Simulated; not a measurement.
**GaP (zincblende (110) film, 5 layers): band gap by G0W0 on LDA**

Aim: the quasiparticle gap of GaP (zincblende (110) film, 5 layers), starting from LDA.

Calculated with an electronic-structure code; LDA, then G0W0 on it, plane waves, PAW.

Most raw output is cut from this account.

### Step 1. The starting structure

The cell holds 10 atoms: 5 Ga and 5 P. Its edges and angles: a = 3.854 Å, b = 5.450 Å, c = 39.100 Å, α = 90.0°, β = 90.0°, γ = 90.0°. It derives from GaP. Vacuum lies along c.

The structure was relaxed with LDA (ions only). The runs that relaxed it are not among those shown. The default PAW set here is soft_2. Its files were made with PBE. The Coulomb interaction is cut off across the vacuum.

### Step 2. Bands along the symmetry lines

The cheap functional maps the bands first; the places of the edges decide which points the dearer methods must see.

This step: DFT, LDA, plane waves, PAW.

input.yaml

```yaml
crystal:
  lattice:
    - [3.8540855109, 0.0, 0.0]
    - [0.0, 5.4505, 0.0]
    - [0.0, 0.0, 39.1]
  atoms:
    - { symbol: Ga, position: [0.0, 0.0531789809, 0.414009429] }
    - { symbol: P, position: [0.5, 0.2578852108, 0.3983916418] }
    - { symbol: Ga, position: [0.5, 0.478742144, 0.4500694113] }
    - { symbol: P, position: [0.0, 0.7262558096, 0.4515372254] }
    - { symbol: Ga, position: [0.0, -0.0166443254, 0.5] }
    - { symbol: P, position: [0.5, 0.2345200346, 0.5] }
    - { symbol: Ga, position: [0.5, 0.478742144, 0.5499305887] }
    - { symbol: P, position: [0.0, 0.7262558096, 0.5484627746] }
    - { symbol: Ga, position: [0.0, 0.0531789809, 0.585990571] }
    - { symbol: P, position: [0.5, 0.2578852108, 0.6016083582] }
  periodic: [true, true, false]
kpoints:
  mp_grid: { grid: [6, 4, 1] }
  band_path:
    path: [[0, 0, 0], [0.5, 0, 0], [0.5, 0.5, 0], [0, 0.5, 0], [0, 0, 0]]
    npoints: 6
hamiltonian:
  xc: lda
scf:
  occupations: { method: fermi_dirac, width: 0.02 }
  n_extra_bands: 7
output:
  eigenvalues: true
  write_density: true
  write_potential: true
  elf: true
  volumetric_format: npy
```

Run with:

```console
$ dft run input.yaml --threads 3 --pin off --max-ram 64512MiB --backend cuda --events-out ev --progress --plain --runs-dir out --devices 1 --max-vram 24GiB  # rebuilt from the run's record
```

Run time: 5.8 s. Hardware: 1 × NVIDIA H100 80GB HBM3 (shared by 3 runs) with 3 threads of AMD EPYC 7R13 (Zen 3), shared host; peak memory 1.3 GiB; 7.5 s of CPU time.

Numbers from this step:

```
filled bands                    : 45
gap                             : 0.8838 eV
valence top at                  : Γ
conduction bottom at            : X
least direct gap                : 1.487 eV
cell height                     : 39.1 Å
thickness between outer atoms   : 7.946 Å
ionisation potential (top face) : 5.559 eV
electron affinity (top face)    : 4.675 eV
```

The gap is indirect, with the least direct gap 0.60 eV higher.

Electronic bands along the path, in eV, zero at the top of the highest nominally filled band:

```csv
point,band 42,band 43,band 44,band 45,band 46,band 47,band 48,band 49
Γ,-0.44,-0.33,-0.33,0.00,1.58,1.78,2.05,2.63
halfway,-1.65,-1.36,-0.94,-0.46,1.84,2.10,2.92,2.93
X,-1.82,-1.64,-1.08,-0.60,0.88,1.42,1.87,2.52
halfway,-1.73,-1.45,-0.95,-0.52,1.45,1.50,2.56,2.92
S,-1.70,-1.41,-0.70,-0.45,1.34,2.48,2.79,3.12
halfway,-1.37,-1.10,-0.77,-0.41,2.11,2.46,3.16,3.22
Y,-1.13,-0.96,-0.74,-0.72,1.63,1.72,1.94,2.56
halfway,-0.75,-0.61,-0.57,-0.26,1.57,2.05,2.21,2.32
Γ,-0.44,-0.33,-0.33,0.00,1.58,1.78,2.05,2.63
```

ELF in the cb plane at fractional x = 0.000, with atoms of Ga and P within 0.2 Å of it. It is the smooth field of the valence electrons, not physical close to the nuclei.

Ten even steps from '0' (0.00) to '9' (0.88), each cell a mean:
```
00000000000000000001222124777531102477753212
00000000000000000001222368989952124798997432
00000000000000000000124699726984336983499853
00000000000000000000014788102885347950059852
00000000000000000000002577313774126851168631
00000000000000000000000257888751013688886310
00000000000000000000000024676520001367763100
00000000000000000000000001232100000123320000
00000000000000000000000000000000000000000000
00000000000000000000112211000000110000001221
00000000000000000001223322100012221100012233
00000000000000000001232122100122222200122123
00000000000000000012220102211222122211221001
00000000000000000012220102333321102333331001
```
Columns run along c (16.0 Å, from fractional 0.20 to 0.61 of the cell), rows up along b (5.5 Å). Atoms in or near the plane, at fractional coordinates: Ga at (0.41, 0.05), P at (0.45, 0.73), Ga at (0.50, 0.98), P at (0.55, 0.73), Ga at (0.59, 0.05).

Valence density in the cb plane at fractional x = 0.000, with atoms of Ga and P within 0.2 Å of it. It is the smooth field of the valence electrons, not physical close to the nuclei.

Ten steps, logarithmic in the rise over the least value, from '0' (0 e/Å³) to '9' (29 e/Å³), each cell a mean:
```
00000000000000000000013532111126984211123442
00000000000000000000001122222223442222222211
00000000000000000000000112222221111222222100
00000000000000000000000012101211011220022100
00000000000000000000000012212210001121121000
00000000000000000000000001222100000122211000
00000000000000000000000000111000000011110000
00000000000000000000000000000000000000000000
00000000000000000000000000000000000000000000
00000000000000000000000000000000000000000000
00000000000000000000011110000000000000001111
00000000000000000000013531000001111000012442
00000000000000000000138973100013542100015995
00000000000000000000138973100126984100125995
```
Columns run along c (16.0 Å, from fractional 0.20 to 0.61 of the cell), rows up along b (5.5 Å). Atoms in or near the plane, at fractional coordinates: Ga at (0.41, 0.05), P at (0.45, 0.73), Ga at (0.50, 0.98), P at (0.55, 0.73), Ga at (0.59, 0.05).

### Step 3. One-shot GW

Now the one-shot GW correction: screening in the RPA, then the self-energy of the levels asked for.

This step: G0W0 on LDA, plane waves, PAW.

input.yaml, the sections that differ from step 2:

```yaml
kpoints:
  mp_grid: { grid: [6, 4, 1] }
scf:
  occupations: { method: fixed }
  convergence: { dr2_threshold: 1.0e-10 }
gw:
  n_empty_bands: 866
  ecut_chi: 60.0
  qp_bands: [v2, c2]
  qp_kpoints: band_edges
  screening: { model: contour_deformation }
# crystal, hamiltonian: as in step 2
# output: removed
```

Run time: 67 s. Hardware: 1 × NVIDIA H100 80GB HBM3 (shared by 3 runs) with 3 threads; peak memory 6.1 GiB; 2 min of CPU time.

This step gave:

```yaml
bands_summed: 911
plane_waves_in_the_screening_matrix: 887
q_points_in_the_mesh: 24
g0w0_gap_on_the_mesh: 1.653 eV
k_of_the_valence_top: 0, 0, 0
k_of_the_conduction_bottom: -0.5, 0, 0
starting_gap_on_the_mesh: 0.8838 eV
z_at_the_valence_top: 0.7471
z_at_the_conduction_bottom: 0.7611
least_direct_g0w0_gap_on_the_computed_points: 2.367 eV
```

The gap on the mesh goes from 0.88 eV to 1.65 eV, a correction of +0.77 eV. Between the two edge states, bare exchange in place of the xc potential would open the gap by 5.24 eV, and correlation takes back 4.47 eV.

Limits: finite bands, cutoff and mesh; coarse mesh for a sheet; no spin-orbit coupling. v1 is the top filled band, c1 the lowest empty one. The levels before and after the correction (eV, zero at the valence-band top of each column):

```
           conduction bottom  valence top
Kohn-Sham               0.88         0.00
     G0W0               1.65         0.00
```

```csv
,level,occupation,energy (eV)
Kohn-Sham,Γ v2,2,-0.326
Kohn-Sham,Γ v1,2,0.000
Kohn-Sham,Γ c1,0,1.578
Kohn-Sham,Γ c2,0,1.784
Kohn-Sham,(-0.5 0 0) v2,2,-1.080
Kohn-Sham,(-0.5 0 0) v1,2,-0.603
Kohn-Sham,(-0.5 0 0) c1,0,0.884
Kohn-Sham,(-0.5 0 0) c2,0,1.422
G0W0,Γ v2,2,-0.325
G0W0,Γ v1,2,0.000
G0W0,Γ c1,0,2.404
G0W0,Γ c2,0,2.797
G0W0,(-0.5 0 0) v2,2,-1.248
G0W0,(-0.5 0 0) v1,2,-0.713
G0W0,(-0.5 0 0) c1,0,1.653
G0W0,(-0.5 0 0) c2,0,2.241
```

How the two edges are built up, in eV (the quasiparticle level is the starting level plus Σx plus Σc less Vxc):

| run | edge | start | Σx | Σc | Vxc | Z | QP |
| --- | --- | --- | --- | --- | --- | --- | --- |
| G0W0 | valence top | -5.56 | -17.06 | 1.25 | -15.57 | 0.75 | -5.79 |
| G0W0 | conduction bottom | -4.68 | -7.61 | -3.22 | -11.37 | 0.76 | -4.14 |

### Step 4. What spin-orbit coupling does to the gap

The many-body steps leave out spin-orbit coupling, so its effect is taken from a two-component run, with twice the bands.

This step: DFT, LDA with spin-orbit coupling, plane waves, PAW.

input.yaml, the sections that differ from step 3:

```yaml
kpoints:
  mp_grid: { grid: [6, 4, 1] }
  band_path:
    path: [[0.0, 0.0, 0.0], [0.5, 0.0, 0.0], [0.5, 0.5, 0.0], [0.0, 0.5, 0.0]]
    npoints: 1
scf:
  occupations: { method: fermi_dirac, width: 0.02 }
  n_extra_bands: 14
magnetization:
  noncollinear: true
  spin_orbit: true
output:
  eigenvalues: true
# crystal, hamiltonian: as in step 3
# gw: removed
```

Elapsed: 7.3 s, on 1 × NVIDIA H100 80GB HBM3 (shared by 3 runs) with 3 threads; peak memory 1.4 GiB; 13 s of CPU time.

This step gave:

```yaml
gap: 0.8820 eV
valence_top_at: Γ
conduction_bottom_at: X
least_direct_gap: 1.487 eV
cell_height: 39.1 Å
thickness_between_outer_atoms: 7.946 Å
ionisation_potential_top_face: 5.557 eV
electron_affinity_top_face: 4.675 eV
```

The gap is that of LDA.

With spin-orbit coupling the LDA gap goes from 0.884 eV to 0.882 eV, a change of −0.002 eV, read at the same corners and edge points and on the mesh. Added to the G0W0 gap, 1.653 eV, it gives 1.652 eV.

### Step 5. What came out

| Quantity | Value |
| --- | --- |
| LDA gap | 0.88 eV, indirect |
| G0W0 gap on the mesh | 1.65 eV, from k = Γ to k = (-0.500, 0.000, 0.000) |
| with the spin-orbit change | 1.65 eV |
| GW settings | 6×4×1 mesh, 866 empty bands, screening to 60 eV |
| known limits | not at the basis limit; coarse mesh for a sheet |

In words: The correction moves the gap on the mesh from 0.88 eV to 1.65 eV (+0.77 eV): the valence edge shifts by −0.23 eV and the conduction edge by +0.54 eV on the run's own scale; in a sheet such absolute shifts are far from their band limit. Z is 0.75 and 0.76 at the edges, as usual for well-defined quasiparticles. The GW step took 67 s, about 11 times the 5.8 s of the LDA step. Bands and cutoff are finite, so the gap is not at the basis limit. The miss can reach some tenths of an eV and take either sign; the mesh is an error of its own. In a film the band edges may be surface states, so its gap need not approach the bulk's. At these cutoffs the gaps of films stand short of the band limit, often by tenths of an eV, while the trend with thickness is less touched. The mesh in the plane is coarse for a sheet; gap and any exciton binding can still move on denser ones.

[Paths, hosts, dates, memory and timing lines, banners, echoed tables and standing remarks are left out of the program output.]

[Logs are printed without paths, hosts, clocks, repeated set-up lines and the standing remarks that a program may print on its own settings, such as how far it seeks lower states.]

[Runs of the session that timed out or met a known fault of the program may be left out.]

[Cells called generated may have been cut or substituted from an entry of the Crystallography Open Database or the Materials Project.]

[Hosts, paths, dates, database ids (printed as entryN), source tags and the programs' standing remarks are cut or masked in the printed files.]
